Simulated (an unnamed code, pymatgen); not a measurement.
# Powder pattern of Ta₃PtC

Space group Pm-3m (no. 221), a = 4.2344 Å.

```
site  atom    x    y    z
  1a    Pt    0    0    0
  3c    Ta  1/2  1/2    0
  1b     C  1/2  1/2  1/2
```

The structure is made up (other elements in a known structure type) and was relaxed with DFT (r2SCAN) in that symmetry; it need not be stable.

Give the powder pattern for neutrons of λ = 1.1545 Å, 2θ from 0° to 80° (all lines; no thermal factor).

```tsv
2θ (°)	d (Å)	I	hkl
15.671	4.2344	4.3	100
22.232	2.9941	24.0	110
27.316	2.4447	69.3	111
31.644	2.1172	95.9	200
35.496	1.8937	3.5	210
39.015	1.7287	16.6	211
45.360	1.4971	100.0	220
48.281	1.4115	2.6	221, 300
51.075	1.3390	10.4	310
53.762	1.2767	61.7	311
56.360	1.2224	46.5	222
58.882	1.1744	1.5	320
61.339	1.1317	15.6	321
66.090	1.0586	27.5	400
68.400	1.0270	2.4	322, 410
70.673	0.9980	9.6	411, 330
72.915	0.9714	39.6	331
75.131	0.9468	93.1	420
77.323	0.9240	2.1	421
79.497	0.9028	5.6	332
```

The strongest lines are 220 at 45.36°, 200 at 31.64° and 420 at 75.13°. These are simulated lines (pymatgen; kinematic powder neutron diffraction, constant wavelength, bound coherent scattering lengths of natural elements, Lorentz factor 1/(sin² θ cos θ), nuclear scattering alone).

Intensity goes as |F|² × multiplicity × Lorentz factor, with F = Σ b exp(−B s²) × Σ exp 2πi(hx + ky + lz) over the elements, s = sin θ/λ (b in fm):

| hkl | s (Å⁻¹) | Pt: b·T × phase sum | Ta: b·T × phase sum | C: b·T × phase sum | abs F | m | L | I |
| --- | --- | --- | --- | --- | --- | --- | --- | --- |
| 220 | 0.334 | 9.60 × (1.00) | 6.91 × (3.00) | 6.65 × (1.00) | 37.0 | 12 | 7.3 | 100.0 |
| 110 | 0.167 | 9.60 × (1.00) | 6.91 × (-1.00) | 6.65 × (1.00) | 9.3 | 12 | 27.4 | 24.0 |
| 331 | 0.515 | 9.60 × (1.00) | 6.91 × (3.00) | 6.65 × (-1.00) | 23.7 | 24 | 3.5 | 39.6 |

For 220, |F| is 100 % of what all atoms in phase would give; for 110 it is 25 %.

Measured cost of the runs behind these results (Ta3PtC), all on 4 threads of Arm Neoverse V2, shared host:

| program | run | level | atoms | k-mesh | cutoff | wall time |
| --- | --- | --- | --- | --- | --- | --- |
| pymatgen | neutron powder pattern | – | – | – | – | 1.3 s |
| unnamed code | cell relaxation | r2SCAN | 5 | 6×6×6 | 500 eV | 11 s |

[Logs are printed without paths, hosts, clocks, repeated set-up lines and the standing remarks that a program may print on its own settings, such as how far it seeks lower states.]

[A formula made up here can match a known compound.]
